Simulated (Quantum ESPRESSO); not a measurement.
# Carriers in CdPbS2 (invented, CuAu-ordered zincblende type), part 3 of 7

Wanted: the gap, valleys, effective masses and constant-relaxation-time transport of CdPbS2 (invented, CuAu-ordered zincblende type).

Quantum ESPRESSO 7.5; DFT PBEsol, scalar-relativistic, plane waves, GBRV ultrasoft pseudopotentials.

So far, gap on the ground-state mesh (eV): step 3 (relaxing the structure) 1.03. The relaxed cell has a = 4.309, c = 6.315 Å (conventional setting).

## (4) Ground state

The self-consistent density of the unstrained cell, on which its band runs build.

Contents of scf.in:

```
&control
   calculation = 'scf'
   prefix = 'x'
   outdir = './tmp'
   pseudo_dir = './pseudo'
   tprnfor = .true.
   tstress = .true.
/
&system
   ibrav = 0
   nat = 4
   ntyp = 3
   ecutwfc = 40.0
   ecutrho = 240.0
   occupations = 'smearing'
   smearing = 'mv'
   degauss = 0.02
/
&electrons
   conv_thr = 1.0d-12
   mixing_beta = 0.7
   electron_maxstep = 100
/
ATOMIC_SPECIES
 Cd    112.4140  Cd.upf
 Pb    207.2000  Pb.upf
 S      32.0600  S.upf
CELL_PARAMETERS angstrom
     4.309475268    0.000000000    0.000000000
     0.000000000    4.309475268    0.000000000
     0.000000000    0.000000000    6.314595757
ATOMIC_POSITIONS crystal
 Cd     0.000000000   0.000000000   0.000000000
 Pb     0.500000000   0.500000000   0.500000000
 S      0.000000000   0.500000000   0.214411808
 S      0.500000000   0.000000000   0.785588192
K_POINTS automatic
 10 10 6 0 0 0
```

On the command line:

```sh
$ OMP_NUM_THREADS=1 mpirun -n 4 pw.x -nk 4 -in scf.in > scf.out
```

The program printed:

```text
[banner, memory and clock lines left out]
Program PWSCF v.7.5

     Message from routine setup:
     using ibrav=0 with symmetry is DISCOURAGED, use correct ibrav instead

     G-vector sticks info

     bravais-lattice index     =            0
     lattice parameter (alat)  =       8.1437  a.u.
     unit-cell volume          =     791.3907 (a.u.)^3
     number of atoms/cell      =            4
     number of atomic types    =            3
     number of electrons       =        38.00
     number of Kohn-Sham states=           23
     kinetic-energy cutoff     =      40.0000  Ry
     charge density cutoff     =     240.0000  Ry
     scf convergence threshold =      1.0E-12
     mixing beta               =       0.7000
     number of iterations used =            8  plain     mixing
     Exchange-correlation= SLA  PW   PSX  PSC
                           (   1   4  10   8   0   0   0)

     celldm(1)=   8.143728  celldm(2)=   0.000000  celldm(3)=   0.000000
     celldm(4)=   0.000000  celldm(5)=   0.000000  celldm(6)=   0.000000

     crystal axes: (cart. coord. in units of alat)
               a(1) = (   1.000000   0.000000   0.000000 )
               a(2) = (   0.000000   1.000000   0.000000 )
               a(3) = (   0.000000   0.000000   1.465282 )

     reciprocal axes: (cart. coord. in units 2 pi/alat)
               b(1) = (  1.000000  0.000000  0.000000 )
               b(2) = (  0.000000  1.000000  0.000000 )
               b(3) = (  0.000000  0.000000  0.682463 )

     PseudoPot. # 1 for Cd read from file:
     ./pseudo/Cd.upf
     Pseudo is Ultrasoft + core correction, Zval = 12.0
     Using radial grid of  889 points,  6 beta functions with:
                l(1) =   0
                l(2) =   0
                l(3) =   1
                l(4) =   1
                l(5) =   2
                l(6) =   2
     Q(r) pseudized with  6 coefficients,  rinner =    1.000   1.000   1.000
                                                       1.000   1.000

     PseudoPot. # 2 for Pb read from file:
     ./pseudo/Pb.upf
     Pseudo is Ultrasoft + core correction, Zval = 14.0
     Using radial grid of  899 points,  6 beta functions with:
                l(1) =   0
                l(2) =   0
                l(3) =   1
                l(4) =   1
                l(5) =   2
                l(6) =   2
     Q(r) pseudized with  6 coefficients,  rinner =    1.000   1.000   1.000
                                                       1.000   1.000

     PseudoPot. # 3 for S  read from file:
     ./pseudo/S.upf
     Pseudo is Ultrasoft + core correction, Zval =  6.0
     Using radial grid of  907 points,  6 beta functions with:
                l(1) =   0
                l(2) =   0
                l(3) =   1
                l(4) =   1
                l(5) =   2
                l(6) =   2
     Q(r) pseudized with  8 coefficients,  rinner =    1.300   1.300   1.300
                                                       1.300   1.300

     atomic species   valence    mass     pseudopotential
     Cd               12.00   112.41400     Cd( 1.00)
     Pb               14.00   207.20000     Pb( 1.00)
     S                 6.00    32.06000     S ( 1.00)

      8 Sym. Ops. (no inversion) found

   Cartesian axes

     site n.     atom                  positions (alat units)
         1        Cd     tau(   1) = (   0.0000000   0.0000000   0.0000000  )
         2        Pb     tau(   2) = (   0.5000000   0.5000000   0.7326409  )
         3        S      tau(   3) = (   0.0000000   0.5000000   0.3141737  )
         4        S      tau(   4) = (   0.5000000   0.0000000   1.1511081  )

     number of k points=    84  Marzari-Vanderbilt smearing, width (Ry)=  0.0200
                       cart. coord. in units 2pi/alat
        k(    1) = (   0.0000000   0.0000000   0.0000000), wk =   0.0033333
        k(    2) = (   0.0000000   0.0000000   0.1137438), wk =   0.0066667
        k(    3) = (   0.0000000   0.0000000   0.2274875), wk =   0.0066667
        k(    4) = (   0.0000000   0.0000000  -0.3412313), wk =   0.0033333
        k(    5) = (   0.0000000   0.1000000   0.0000000), wk =   0.0133333
        k(    6) = (   0.0000000   0.1000000   0.1137438), wk =   0.0266667
        k(    7) = (   0.0000000   0.1000000   0.2274875), wk =   0.0266667
        k(    8) = (   0.0000000   0.1000000  -0.3412313), wk =   0.0133333
        k(    9) = (   0.0000000   0.2000000   0.0000000), wk =   0.0133333
        k(   10) = (   0.0000000   0.2000000   0.1137438), wk =   0.0266667
        k(   11) = (   0.0000000   0.2000000   0.2274875), wk =   0.0266667
        k(   12) = (   0.0000000   0.2000000  -0.3412313), wk =   0.0133333
        k(   13) = (   0.0000000   0.3000000   0.0000000), wk =   0.0133333
        k(   14) = (   0.0000000   0.3000000   0.1137438), wk =   0.0266667
        k(   15) = (   0.0000000   0.3000000   0.2274875), wk =   0.0266667
        k(   16) = (   0.0000000   0.3000000  -0.3412313), wk =   0.0133333
[...]
k(   77) = (   0.4000000  -0.5000000   0.0000000), wk =   0.0133333
        k(   78) = (   0.4000000  -0.5000000   0.1137438), wk =   0.0266667
        k(   79) = (   0.4000000  -0.5000000   0.2274875), wk =   0.0266667
        k(   80) = (   0.4000000  -0.5000000  -0.3412313), wk =   0.0133333
        k(   81) = (  -0.5000000  -0.5000000   0.0000000), wk =   0.0033333
        k(   82) = (  -0.5000000  -0.5000000   0.1137438), wk =   0.0066667
        k(   83) = (  -0.5000000  -0.5000000   0.2274875), wk =   0.0066667
        k(   84) = (  -0.5000000  -0.5000000  -0.3412313), wk =   0.0033333

     Dense  grid:    49627 G-vectors     FFT dimensions: (  45,  45,  60)

     Smooth grid:    27061 G-vectors     FFT dimensions: (  36,  36,  50)

     Check: negative core charge=   -0.000004

     Initial potential from superposition of free atoms

     starting charge      37.4978, renormalised to      38.0000

     negative rho (up, down):  3.656E-02 0.000E+00
     Starting wfcs are   26 randomized atomic wfcs

     per-process dynamical memory:    64.4 Mb

     Self-consistent Calculation

     iteration #  1     ecut=    40.00 Ry     beta= 0.70
     Davidson diagonalization with overlap
     ethr =  1.00E-02,  avg # of iterations =  2.8

     Threshold (ethr) on eigenvalues was too large:
     Diagonalizing with lowered threshold

     Davidson diagonalization with overlap
     ethr =  9.87E-04,  avg # of iterations =  1.0

     negative rho (up, down):  3.471E-02 0.000E+00

     total energy              =    -326.33838883 Ry
     estimated scf accuracy    <       0.38006087 Ry

[...]
3.9613   4.4863   5.0529   7.8418   8.0134   9.1767   9.2372

          k = 0.0000 0.2000 0.1137 (  3387 PWs)   bands (ev):

[...]
4.1451   4.3844   4.9723   7.8448   8.0511   9.2552   9.3313

          k = 0.0000 0.2000 0.2275 (  3375 PWs)   bands (ev):

[...]
3.9771   4.1356   5.1874   7.6255   8.3192   9.4204   9.4983

          k = 0.0000 0.2000-0.3412 (  3374 PWs)   bands (ev):

[...]
3.5823   3.9387   5.4229   7.4546   8.5182   9.5088   9.5284

          k = 0.0000 0.3000 0.0000 (  3376 PWs)   bands (ev):

[...]
3.5291   4.3579   5.3050   8.0778   8.1760   9.3235   9.3927

          k = 0.0000 0.3000 0.1137 (  3378 PWs)   bands (ev):

[...]
3.7811   4.2904   5.0978   7.9177   8.3042   9.3374   9.5215

          k = 0.0000 0.3000 0.2275 (  3370 PWs)   bands (ev):

[...]
3.9428   4.1205   4.8937   7.5149   8.6254   9.3703   9.6847

          k = 0.0000 0.3000-0.3412 (  3374 PWs)   bands (ev):

[...]
3.6954   3.9843   5.0190   7.2729   8.8333   9.3895   9.6740

          k = 0.0000 0.4000 0.0000 (  3374 PWs)   bands (ev):

[...]
k = 0.0000 0.4000 0.1137 (  3384 PWs)   bands (ev):

[...]
k = 0.0000 0.4000 0.2275 (  3378 PWs)   bands (ev):

[...]
k = 0.0000 0.4000-0.3412 (  3382 PWs)   bands (ev):

[...]
k = 0.0000-0.5000 0.0000 (  3372 PWs)   bands (ev):

[...]
k = 0.0000-0.5000 0.1137 (  3378 PWs)   bands (ev):

[...]
k = 0.0000-0.5000 0.2275 (  3390 PWs)   bands (ev):

[...]
k = 0.0000-0.5000-0.3412 (  3372 PWs)   bands (ev):

[...]
k = 0.1000 0.1000 0.0000 (  3381 PWs)   bands (ev):

[...]
k = 0.1000 0.1000-0.3412 (  3378 PWs)   bands (ev):

[...]
k = 0.1000 0.2000-0.3412 (  3376 PWs)   bands (ev):

[...]
k = 0.1000 0.3000-0.3412 (  3380 PWs)   bands (ev):

[...]
k = 0.1000 0.4000-0.3412 (  3372 PWs)   bands (ev):

[...]
k = 0.1000-0.5000 0.0000 (  3366 PWs)   bands (ev):

[...]
k = 0.1000-0.5000 0.1137 (  3368 PWs)   bands (ev):

[...]
k = 0.1000-0.5000 0.2275 (  3384 PWs)   bands (ev):

[...]
k = 0.1000-0.5000-0.3412 (  3380 PWs)   bands (ev):

[...]
k = 0.2000 0.2000-0.3412 (  3388 PWs)   bands (ev):

[...]
k = 0.2000 0.3000-0.3412 (  3388 PWs)   bands (ev):

[...]
k = 0.2000 0.4000-0.3412 (  3374 PWs)   bands (ev):

[...]
k = 0.2000-0.5000 0.0000 (  3364 PWs)   bands (ev):

[...]
k = 0.2000-0.5000 0.1137 (  3376 PWs)   bands (ev):

[...]
k = 0.2000-0.5000 0.2275 (  3386 PWs)   bands (ev):

[...]
k = 0.2000-0.5000-0.3412 (  3400 PWs)   bands (ev):

[...]
k = 0.3000 0.3000 0.1137 (  3379 PWs)   bands (ev):

[...]
k = 0.3000 0.3000 0.2275 (  3386 PWs)   bands (ev):

[...]
k = 0.3000 0.3000-0.3412 (  3392 PWs)   bands (ev):

[...]
k = 0.3000 0.4000 0.0000 (  3375 PWs)   bands (ev):

[...]
k = 0.3000 0.4000 0.1137 (  3380 PWs)   bands (ev):

[...]
k = 0.3000 0.4000 0.2275 (  3396 PWs)   bands (ev):

[...]
k = 0.3000 0.4000-0.3412 (  3390 PWs)   bands (ev):

[...]
k = 0.3000-0.5000 0.0000 (  3368 PWs)   bands (ev):

[...]
k = 0.3000-0.5000 0.1137 (  3380 PWs)   bands (ev):

[...]
k = 0.3000-0.5000 0.2275 (  3400 PWs)   bands (ev):

[...]
k = 0.3000-0.5000-0.3412 (  3384 PWs)   bands (ev):

[...]
k = 0.4000 0.4000 0.0000 (  3388 PWs)   bands (ev):

[...]
k = 0.4000 0.4000 0.1137 (  3382 PWs)   bands (ev):

[...]
k = 0.4000 0.4000 0.2275 (  3396 PWs)   bands (ev):

[...]
k = 0.4000 0.4000-0.3412 (  3390 PWs)   bands (ev):

[...]
k = 0.4000-0.5000 0.0000 (  3382 PWs)   bands (ev):

[...]
2.8111   3.1882   5.1999   7.1030   7.1240   9.2247  11.2008

          k = 0.4000-0.5000 0.1137 (  3384 PWs)   bands (ev):

[...]
2.8286   3.2009   5.3182   7.3175   7.3829   9.4327  11.0871

          k = 0.4000-0.5000 0.2275 (  3396 PWs)   bands (ev):

[...]
2.7644   3.1666   5.5882   7.8684   7.9685   9.9098  10.8308

          k = 0.4000-0.5000-0.3412 (  3384 PWs)   bands (ev):

[...]
2.7162   3.1342   5.7378   8.2778   8.3409  10.1189  10.5473

          k =-0.5000-0.5000 0.0000 (  3384 PWs)   bands (ev):

   -10.8347 -10.8347 -10.8194 -10.7969 -10.7329  -6.2927  -6.2927  -2.6169
    -2.4054  -2.2254  -2.0458  -2.0458  -2.0015   0.8039   2.6751   2.7813
     2.7813   3.1948   5.1085   6.9770   6.9770   9.1168  11.4196

          k =-0.5000-0.5000 0.1137 (  3408 PWs)   bands (ev):

   -10.8349 -10.8349 -10.8194 -10.7969 -10.7328  -6.2920  -6.2920  -2.5779
    -2.4057  -2.2244  -2.0444  -2.0390  -2.0390   0.8253   2.5875   2.7025
     2.7025   3.1267   5.2890   7.2431   7.2431   9.3285  11.2715

          k =-0.5000-0.5000 0.2275 (  3372 PWs)   bands (ev):

   -10.8352 -10.8352 -10.8193 -10.7969 -10.7325  -6.2906  -6.2906  -2.4697
    -2.4060  -2.2222  -2.1602  -2.0248  -2.0248   0.8709   2.4375   2.5578
     2.5578   2.9922   5.6409   7.8881   7.8881   9.8565  10.9657

          k =-0.5000-0.5000-0.3412 (  3384 PWs)   bands (ev):

   -10.8354 -10.8354 -10.8193 -10.7969 -10.7324  -6.2899  -6.2899  -2.4062
    -2.3316  -2.3023  -2.2212  -2.0178  -2.0178   0.8954   2.3717   2.4907
     2.4907   2.9254   5.8174   8.3486   8.3486  10.2624  10.5882

     the Fermi energy is     6.5164 ev

     WARNING: integrated charge=    38.00026072, expected=    38.00000000

!    total energy              =    -326.51647343 Ry
     estimated scf accuracy    <          1.6E-13 Ry
     smearing contrib. (-TS)   =       0.00000397 Ry
     internal energy E=F+TS    =    -326.51647740 Ry

     The total energy is F=E-TS. E is the sum of the following terms:
     one-electron contribution =     -97.45598563 Ry
     hartree contribution      =      72.99663453 Ry
     xc contribution           =    -118.75654300 Ry
     ewald contribution        =    -183.30058330 Ry

     convergence has been achieved in  13 iterations

     negative rho (up, down):  3.656E-02 0.000E+00

     Forces acting on atoms (cartesian axes, Ry/au):

     atom    1 type  1   force =     0.00000000    0.00000000    0.00000000
     atom    2 type  2   force =     0.00000000    0.00000000    0.00000000
     atom    3 type  3   force =     0.00000000    0.00000000   -0.00002036
     atom    4 type  3   force =     0.00000000    0.00000000    0.00002036

     Total force =     0.000029     Total SCF correction =     0.000001

     Computing stress (Cartesian axis) and pressure

     negative rho (up, down):  3.656E-02 0.000E+00
          total   stress  (Ry/bohr**3)                   (kbar)     P=        1.67
   0.00001060  -0.00000000   0.00000000            1.56       -0.00        0.00
  -0.00000000   0.00001060   0.00000000           -0.00        1.56        0.00
   0.00000000   0.00000000   0.00001287            0.00        0.00        1.89

     XML data file, charge density, pseudopotentials, collected wavefunctions
```

Run time: 62 s. Hardware: 4 MPI ranks of Arm Neoverse V1, shared host; peak memory 0.14 GiB; 4.1 min of CPU time.

At this level the gap is 1.03 eV on the k-mesh of the self-consistent run, which can miss the band edges.

(Continued in part 4 of 7.)

[Launcher and loader lines and one remark on files are left out of these logs.]

[Logs are printed without paths, hosts, clocks, repeated set-up lines and the standing remarks that a program may print on its own settings, such as how far it seeks lower states.]

[Hosts, paths, dates, database ids (printed as entryN), source tags and the programs' standing remarks are cut or masked in the printed files.]
